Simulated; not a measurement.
**GeH (chair monolayer): band gap by G0W0 on PBE**

How far does one-shot GW move the PBE gap of GeH (chair monolayer)?

Method: PBE, then G0W0 on it, plane waves, PAW.

### Step 1. The starting structure

The cell holds 4 atoms: 2 Ge and 2 H. Its edges and angles: a = 4.090 Å, b = 4.090 Å, c = 34.900 Å, α = 90.0°, β = 90.0°, γ = 120.0°. Vacuum lies along c.

The start is a generated structure, not a measured one. The Coulomb interaction is cut off across the vacuum.

### Step 2. Relaxation

The structure is relaxed first.

This step: DFT, PBE-D3(BJ), plane waves, PAW; PAW set soft_1.

The input, input.yaml:

```yaml
crystal:
  lattice:
    - [4.09, 0.0, 0.0]
    - [-2.045, 3.5420439015, 0.0]
    - [0.0, 0.0, 34.9]
  atoms:
    - { symbol: Ge, position: [0.3333333333, 0.6666666667, 0.5106017192] }
    - { symbol: Ge, position: [0.6666666667, 0.3333333333, 0.4893982808] }
    - { symbol: H, position: [0.3333333333, 0.6666666667, 0.5553008596] }
    - { symbol: H, position: [0.6666666667, 0.3333333333, 0.4446991404] }
  periodic: [true, true, false]
kpoints:
  mp_grid: { grid: [6, 6, 1] }
hamiltonian:
  xc: pbe
  dispersion: d3bj
  pseudopotentials: { kind: paw, paw: { folder: soft_1 } }
scf:
  occupations: { method: fermi_dirac, width: 0.02 }
relax:
  f_tol: 0.01
  max_steps: 100
  cell: {}
```

Started as:

```bash
$ dft run input.yaml --threads 4 --pin off --max-ram 17510MiB --backend cpu --events-out ev --progress --plain --runs-dir out
```

Numbers of over 12 decimals in the logs are rounded to 6 here.

Output:

```text
Engine: dft, x86_64-unknown-linux-gnu
Pseudopotentials: kind: paw
Pseudopotential: Ge, paw, valence charge 14, recommended cutoff 420 eV (normal), soft_1/Ge.paw
Pseudopotential: H, paw, valence charge 1, recommended cutoff 420 eV (normal), soft_1/H.paw
Functional definition: PBE
  parameter kappa = 0.804
  parameter beta = 0.066725
  exchange = pbe_x(kappa = kappa, mu = beta*pi^2/3)
  correlation = pbe_c(beta = beta)
Crystal: 4 atoms, lattice volume = 505.595 Å³
Basis set: ecut = 420 eV, 9825 PW (Γ), exchange–correlation on 60×60×480 points (8 copies of the dense FFT grid, shifted against one another)
Bands: 19, of which v1, the nominal top of the filled ones, is band 15 counted from 1 (14 counted from 0)
Symmetry: 12 space group operations
Space group: P-3m1 (ITA 164), of the structure as read, at distance tolerance 8.0e-5 Å
k-points: 7 of 36
Non-local potential: Ge, projectors of the file, l = 0: 2, l = 1: 2, l = 2: 3, l = 3: 1
Non-local potential: H, projectors of the file, l = 0: 2, l = 1: 1
PAW form: soft (Blöchl's): semilocal exchange-correlation on the pseudo side does not see the compensation charge
PAW one-centre angular grid: Ge, 590 points (default); XC on 64 Gauss nodes
PAW one-centre angular grid: H, 110 points (default); XC on 64 Gauss nodes
Initial density: superposition of atomic densities (neutral atoms: chi_scale 0, normalization atom)
Initial wavefunctions: pseudopotential atomic-orbital guess
Functional: x = pbe(κ = 0.804, μ = 0.219515), c = pbe(β = 0.066725)
SCF iter   1: F=—  HF=-8622.140726 eV  |F-HF|=—  |Δ(HF+E_count)|=         —  Δρ=2.05e-2  dr2=1.79e0  ethr=3.10e-3  ⟨swp⟩=9.9  Hψ=828  notcnv=0
preconditioner: auto → Resta (q_TF=auto, 1.704 Å⁻¹)  ε∞=1.3  [insulator: Δε(μ)=1.002 eV  Ē_g=9.447 eV  σ=0.020 eV  W_gap=1.00  n_scr=18 (ndim 8)  ℏωp=5.2 eV  f_vac=0.813  D(μ)=0.00/eV (n_scr^D=0)  ε∞_Penn≈1.3  vacuum switching on, ρ_ref=6.5e-3 e/Å³]
SCF iter   2: F=—  HF=-8621.704361 eV  |F-HF|=—  |Δ(HF+E_count)|=   4.36e-1  Δρ=8.34e-3  dr2=3.12e-1  ethr=3.10e-3  ⟨swp⟩=3.0  Hψ=254  notcnv=0
SCF iter   3: F=—  HF=-8621.628880 eV  |F-HF|=—  |Δ(HF+E_count)|=   7.55e-2  Δρ=1.11e-3  dr2=5.30e-3  ethr=1.04e-3  ⟨swp⟩=3.9  Hψ=233  notcnv=0
SCF iter   4: F=—  HF=-8621.627237 eV  |F-HF|=—  |Δ(HF+E_count)|=   1.64e-3  Δρ=4.03e-4  dr2=3.29e-4  ethr=1.77e-5  ⟨swp⟩=4.0  Hψ=306  notcnv=0
SCF iter   5: F=—  HF=-8621.627464 eV  |F-HF|=—  |Δ(HF+E_count)|=   2.27e-4  Δρ=7.39e-5  dr2=2.26e-5  ethr=1.10e-6  ⟨swp⟩=2.3  Hψ=262  notcnv=0
SCF iter   6: F=—  HF=-8621.627440 eV  |F-HF|=—  |Δ(HF+E_count)|=   2.35e-5  Δρ=2.17e-5  dr2=1.48e-6  ethr=7.52e-8  ⟨swp⟩=2.9  Hψ=251  notcnv=0
SCF iter   7: F=-8621.627442 eV  HF=-8621.627442 eV  |F-HF|=8.87e-8  |Δ(HF+E_count)|=   1.40e-6  Δρ=2.76e-6  dr2=5.29e-8  ethr=3.33e-10  ⟨swp⟩=6.3  Hψ=592  notcnv=0
SCF 1 converged in 7 iterations: F = -8621.627442 eV  dr2 = 5.29e-8
  greatest PAW one-centre occupation: 0.998 electrons in one spin orbital (limit 2), on the Ge atom at site 1 (counted from 0), in its partial waves of l = 2
relax step   1: F+E_penalty+E_count = -8621.62744169 eV  Δ(F+E_penalty+E_count) = +0.000e0 eV  max|allowed force component| = 1.338e-1 eV/Å  Δτ_max = 0.0000 Å  P = -0.735 N/m  Ω = 505.595 Å³  fix = [c, alpha, beta]  reactions: c -0.000 N/m  (7 SCF iters, dr2 threshold 1.00e-7 eV, accepted)
[...]
relax step   2: F+E_penalty+E_count = -8621.63444527 eV  Δ(F+E_penalty+E_count) = -7.004e-3 eV  max|allowed force component| = 6.224e-2 eV/Å  Δτ_max = 0.0147 Å  P = -0.344 N/m  Ω = 500.499 Å³  energy of the carried Pulay correction = +3.044e-4 eV  fix = [c, alpha, beta]  reactions: c -0.000 N/m  (5 SCF iters, dr2 threshold 4.00e-7 eV, accepted)
[...]
relax step   3: F+E_penalty+E_count = -8621.63713138 eV  Δ(F+E_penalty+E_count) = -2.686e-3 eV  max|allowed force component| = 2.030e-2 eV/Å  Δτ_max = 0.0070 Å  P = -0.025 N/m  Ω = 494.553 Å³  energy of the carried Pulay correction = +6.635e-4 eV  fix = [c, alpha, beta]  reactions: c -0.000 N/m  (5 SCF iters, dr2 threshold 2.42e-7 eV, accepted)
[...]
relax step   4: F+E_penalty+E_count = -8621.63720520 eV  Δ(F+E_penalty+E_count) = -7.382e-5 eV  max|allowed force component| = 4.466e-3 eV/Å  Δτ_max = 0.0019 Å  P = -0.003 N/m  Ω = 494.082 Å³  energy of the carried Pulay correction = +6.921e-4 eV  fix = [c, alpha, beta]  reactions: c -0.000 N/m  (4 SCF iters, dr2 threshold 2.58e-8 eV, accepted)
[...]
relax step   5: F+E_penalty+E_count = -8621.63653549 eV  Δ(F+E_penalty+E_count) = +6.697e-4 eV  max|allowed force component| = 4.957e-3 eV/Å  Δτ_max = 0.0000 Å  P = -0.007 N/m  Ω = 494.082 Å³  fix = [c, alpha, beta]  reactions: c -0.000 N/m  stress off target by 7.25e-3 N/m on what of the cell is left free  SCF on the basis re-selected at this cell (its energy is not comparable with the rows above)  (5 SCF iters)
basis re-selected at this cell: Δ(F+E_penalty+E_count) = +6.697e-4 eV, ΔP = -0.005 N/m vs the last step (what re-selecting the basis moved, of the pressure what is left beyond the Pulay correction that the steps carried, after the strain that the cell walked since its last selection, with what the two solves' SCF thresholds leave and, on support functions, any second-order correction that the steps lacked; it is no m [...]
SCF converged after 5 iterations
Free energy (F): -8621.636535 eV
Harris-Foulkes:  -8621.636535 eV  (|F-HF|=7.64e-11)
Internal energy: -8621.636535 eV  (E = F + TS)
E sigma→0 (E₀):  -8621.636535 eV
Fermi energy:    -4.325533 eV
--- Per-component energies (eV) ---
  E_band       = -673.025703
  E_kinetic    = 210.767267
  E_local      = -49831.130571  (includes V_loc(G=0)·N_el)
  E_nonlocal   = 438.344001
  E_hartree    = 24624.221419
  E_xc         = -159.686562
  E_vxc        = -151.308493  (∫ρ·V_xc dr)
  E_paw        = -4029.904309  (= ΣΔE_a)
  E_vpaw       = -588.139211  (= ΣTr[D̂ρ^β])
  E_aug_tail   = -0.001844  (compensation charges beyond the density's cutoff)
  E_ewald      = 20126.090355
  E_disp       = -0.336291  (pairwise vdW)
  E_smearing   = -0.000000  (= −TS)
  E_closure    = -0.000000  (closes the sum)
  Σ components = -8621.636535   (vs F -8621.636535, Δ=0.00e0)
--- Forces (eV/Å), atoms counted from 1 ---
  atom   1  Ge     0.00000000    -0.00000000    -0.00431225
  atom   2  Ge    -0.00000000     0.00000000     0.00431225
  atom   3  H     -0.00000000     0.00000000     0.00495675
  atom   4  H      0.00000000    -0.00000000    -0.00495675
  max |Σ_I F_I| component: 8.67e-19 eV/Å
--- 2D stress c σ (N/m, compression-positive) ---
       -0.007252       0.000000      -0.000000
        0.000000      -0.007252      -0.000000
       -0.000000      -0.000000      -0.000000
  P = ½ c Tr σ = -0.0073 N/m
--- Relaxed structure (4 steps of the walk, 4 accepted, 1 SCFs on fresh bases) ---
  F+E_penalty+E_count = -8621.63653549 eV   max|allowed force component| = 4.957e-3 eV/Å   (the final SCF, on the basis selected at the relaxed cell)
  cell:  # Å, volume = 494.0820 Å³
    - [4.043165, 0, 0]
    - [-2.021583, 3.501484, 0]
    - [0, 0, 34.9]
  atoms:
    - { symbol: Ge, position: [0.333333, 0.666667, 0.510622] }
    - { symbol: Ge, position: [0.666667, 0.333333, 0.489378] }
    - { symbol: H, position: [0.333333, 0.666667, 0.555022] }
    - { symbol: H, position: [0.666667, 0.333333, 0.444978] }
```

Run time: 2.5 s. Hardware: 4 threads of AMD EPYC 9R45, shared host; peak memory 0.77 GiB.

Relaxation path:

```csv
step,energy less that of the first step (eV),largest force component (eV/Å),volume (Å³)
1,0.0000,0.1338,505.59
2,-0.0070,0.0622,500.50
3,-0.0097,0.0203,494.55
4,-0.0098,0.0045,494.08
5*,-0.0091,0.0050,494.08
```

Relaxation steps marked * repeat the geometry before them on a plane-wave basis chosen anew for their cell, so energy and pressure can jump there.

Forces are held to the 12 operations that the run works with; a distortion that breaks them can't arise in this run.

```csv
cell as run,before,after,change
a (Å),4.090,4.043,-1.1 %
b (Å),4.090,4.043,-1.1 %
```

### Step 3. Bands along the symmetry lines

Levels along a band path and on the mesh show where this functional puts the band edges.

This step: DFT, PBE, plane waves, PAW; PAW set soft_1.

The cell differs from the one that the last finished run ended in (c 34.900 → 30.900 Å).

The input, input.yaml:

```yaml
crystal:
  lattice:
    - [4.0431653159, 0.0, 0.0]
    - [-2.0215826579, 3.5014838753, 0.0]
    - [0.0, 0.0, 30.9]
  atoms:
    - { symbol: Ge, position: [0.3333333333, 0.6666666667, 0.5119965638] }
    - { symbol: Ge, position: [0.6666666667, 0.3333333333, 0.4880034362] }
    - { symbol: H, position: [0.3333333333, 0.6666666667, 0.5621445793] }
    - { symbol: H, position: [0.6666666667, 0.3333333333, 0.4378554207] }
  periodic: [true, true, false]
kpoints:
  mp_grid: { grid: [6, 6, 1] }
  band_path:
    path:
      - [0, 0, 0]
      - [0.5, 0, 0]
      - [0.3333333333333, 0.3333333333333, 0]
      - [0, 0, 0]
    npoints: 10
hamiltonian:
  xc: pbe
  pseudopotentials: { kind: paw, paw: { folder: soft_1 } }
scf:
  occupations: { method: fermi_dirac, width: 0.02 }
  n_extra_bands: 5
output:
  eigenvalues: true
  forces: true
  stress: true
  write_density: true
  write_potential: true
  elf: true
  volumetric_format: npy
```

Output:

```text
[...]
Crystal: 4 atoms, lattice volume = 437.454 Å³
Basis set: ecut = 420 eV, 8575 PW (Γ), exchange–correlation on 60×60×432 points (8 copies of the dense FFT grid, shifted against one another)
Bands: 20, of which v1, the nominal top of the filled ones, is band 15 counted from 1 (14 counted from 0)
Symmetry: 12 space group operations
[...]
k-points: 7 of 36
[...]
SCF iter   1: F=—  HF=-8621.824681 eV  |F-HF|=—  |Δ(HF+E_count)|=         —  Δρ=2.22e-2  dr2=1.83e0  ethr=3.10e-3  ⟨swp⟩=10.4  Hψ=934  notcnv=0
[...]
SCF iter   7: F=-8621.300256 eV  HF=-8621.300256 eV  |F-HF|=7.93e-9  |Δ(HF+E_count)|=   4.59e-7  Δρ=3.49e-6  dr2=3.70e-8  ethr=3.33e-10  ⟨swp⟩=21.7  Hψ=1534  notcnv=0
SCF 1 converged in 7 iterations: F = -8621.300256 eV  dr2 = 3.70e-8
[...]
NSCF: frozen V_eff on 31 k-points
WARN: The output density's exchange-correlation potential varies sharply where the density is thin. Do not read a vacuum level from v_tot or v_xc, or from such a field of the output density. On a cell that repeats whose density bears no net charge and no dipole along the vacuum's axis use v_es (v_loc + v_h of the components); under efield.dipole_correction with no amplitude use v_es + v_field, which holds any externa [...]
SCF converged after 7 iterations
Free energy (F): -8621.300256 eV
[...]
Internal energy: -8621.300256 eV  (E = F + TS)
E sigma→0 (E₀):  -8621.300256 eV
Fermi energy:    -4.325509 eV
[...]
--- Forces (eV/Å), atoms counted from 1 ---
  atom   1  Ge    -0.00000000     0.00000000     0.00745125
  atom   2  Ge     0.00000000    -0.00000000    -0.00745125
  atom   3  H      0.00000000     0.00000000     0.01759080
  atom   4  H     -0.00000000    -0.00000000    -0.01759080
  max |Σ_I F_I| component: 9.25e-18 eV/Å
--- 2D stress c σ (N/m, compression-positive) ---
        0.410945       0.000000       0.000000
        0.000000       0.410945       0.000000
        0.000000       0.000000       0.000000
  P = ½ c Tr σ = 0.4109 N/m
--- Band table (eV; the first three rows and the last of 7) ---
  k-point 0: bands = [... 11 lower, -11.1265, -7.3873, -4.8845, -4.8845, -3.7804, -1.1088 (-1.1088°), -0.7353, -0.7353, ... 1 higher]
  k-point 1: bands = [... 11 lower, -11.1720, -7.4174, -6.8983, -5.4042, -2.4412, -0.8710 (-0.8710°), -0.7338 (-0.7338°), 0.0902, ... 1 higher]
  k-point 2: bands = [... 11 lower, -11.7382, -8.3361, -7.5320, -6.1237, -2.7966, -0.6773, -0.2744 (-0.2743°), 0.7173, ... 1 higher]
  k-point 6: bands = [... 11 lower, -13.3103, -8.1393, -7.9512, -7.9512, -0.5610, -0.3289, -0.3289, 1.9616, ... 1 higher]
  ° read free of the cell's end (the report's vacuum.weakly_bound_levels)
```

Wall time 1.2 s (4 threads); peak memory 0.73 GiB; 4.3 s of CPU time.

This step gave:

```
filled bands                    : 15
gap                             : 1.104 eV
valence top at                  : Γ
conduction bottom at            : Γ
least direct gap                : 1.104 eV
cell height                     : 30.90 Å
thickness between outer atoms   : 3.841 Å
ionisation potential (top face) : 4.884 eV
electron affinity (top face)    : 3.780 eV
```

Over mesh and path the gap is 1.104 eV, direct, at k = Γ. The program's warnings for this run: xc potential rough in thin density.

The electronic bands at the labelled points (eV, zero at the top of the highest nominally filled band):

| point | band 12 | band 13 | band 14 | band 15 | band 16 | band 17 | band 18 | band 19 |
| --- | --- | --- | --- | --- | --- | --- | --- | --- |
| Γ | -6.24 | -2.50 | 0.00 | 0.00 | 1.10 | 3.78 | 4.15 | 4.15 |
| halfway | -6.46 | -2.95 | -2.55 | -0.91 | 2.29 | 4.29 | 4.45 | 5.50 |
| M | -7.71 | -3.64 | -2.81 | -1.52 | 1.96 | 3.78 | 4.70 | 6.62 |
| halfway | -7.85 | -3.50 | -2.87 | -2.46 | 3.60 | 3.96 | 4.88 | 5.31 |
| K | -8.43 | -3.25 | -3.07 | -3.07 | 4.32 | 4.56 | 4.56 | 6.85 |
| halfway | -6.59 | -3.06 | -2.65 | -1.58 | 3.75 | 3.79 | 4.45 | 5.32 |
| Γ | -6.24 | -2.50 | 0.00 | 0.00 | 1.10 | 3.78 | 4.15 | 4.15 |

The electronic bands as a text plot (rows in eV, shown from -8.0 to 4.4 only):

```
    4.1 |+++++++++++++++++        ++++++++++++++++++  +++++++++++
    3.6 |+++++            ++++++++ +                +++++++++++++
    3.1 |                         +                   +++++
    2.6 |     ++++              ++
    2.1 |   ++    ++++++++++++++                           ++
    1.5 | ++                                                 +++
    1.0 |+                                                      +
    0.5 |
    0.0 |*****                                               ****
   -0.5 | **  ****                                       *******
   -1.0 |   **    ******                              ***
   -1.5 |     **        ********                    **     **
   -2.1 |                       ***               **     **
   -2.6 |************************* **        ********************
   -3.1 |         ****            ********************
   -3.6 |             ****************
   -4.1 |
   -4.6 |
   -5.2 |
   -5.7 |
   -6.2 |*********                                    ***********
   -6.7 |         ******                          ****
   -7.2 |               **                     ***
   -7.7 |                 ***********        **
         Γ                   M           K                      Γ
```

Valence density in the ca plane at fractional y = 0.333, with atoms of Ge and H within 0.2 Å of it. It is the smooth field of the valence electrons, not physical close to the nuclei.

Ten steps, logarithmic in the rise over the least value, from '0' (0 e/Å³) to '9' (33 e/Å³), each cell a mean:
```
00000000000000000000000111110000000000000000
00000000000000000000111233210000000000000000
00000000000000000001222587310000000000000000
00000000000000000002332699410000000000000000
00000000000000000001222477310000000000000000
00000000000000000000011222110000000000000000
00000000000000000000000111110000000000000000
00000000000000000000000001100000000000000000
00000000000000000000000001100000000000000000
00000000000000000000000001100000000000000000
00000000000000000000000001100000000000000000
```
Columns run along c (16.0 Å, from fractional 0.20 to 0.72 of the cell), rows up along a (4.0 Å). Atoms in or near the plane, at fractional coordinates: Ge at (0.49, 0.67), H at (0.44, 0.67).

ELF in the ca plane at fractional y = 0.333, with atoms of Ge and H within 0.2 Å of it. It is the smooth field of the valence electrons, not physical close to the nuclei.

Ten even steps from '0' (0.00 × 1e-1) to '9' (9.99 × 1e-1), each cell a mean:
```
00000000000000013677643456653100000000000000
00000000000000158999985334553100000000000000
00000000000000379999996212343100000000000000
00000000000001479999996232343100000000000000
00000000000000379999996322343100000000000000
00000000000000147999985334553100000000000000
00000000000000002566543456653111100000000000
00000000000000000011101356643223431000000000
00000000000000000000000245433346663100000000
00000000000000000000000245433245653100000000
00000000000000000011111356653223321000000000
```
Columns run along c (16.0 Å, from fractional 0.20 to 0.72 of the cell), rows up along a (4.0 Å). Atoms in or near the plane, at fractional coordinates: Ge at (0.49, 0.67), H at (0.44, 0.67).

(Part 1 of 2 ends here.)

[Paths, hosts, dates, memory and timing lines, banners, echoed tables and standing remarks are left out of the program output.]

[Logs are printed without paths, hosts, clocks, repeated set-up lines and the standing remarks that a program may print on its own settings, such as how far it seeks lower states.]

[Runs of the session that timed out or met a known fault of the program may be left out.]

[Cells called generated may have been cut or substituted from an entry of the Crystallography Open Database or the Materials Project.]

[Hosts, paths, dates, database ids (printed as entryN), source tags and the programs' standing remarks are cut or masked in the printed files.]
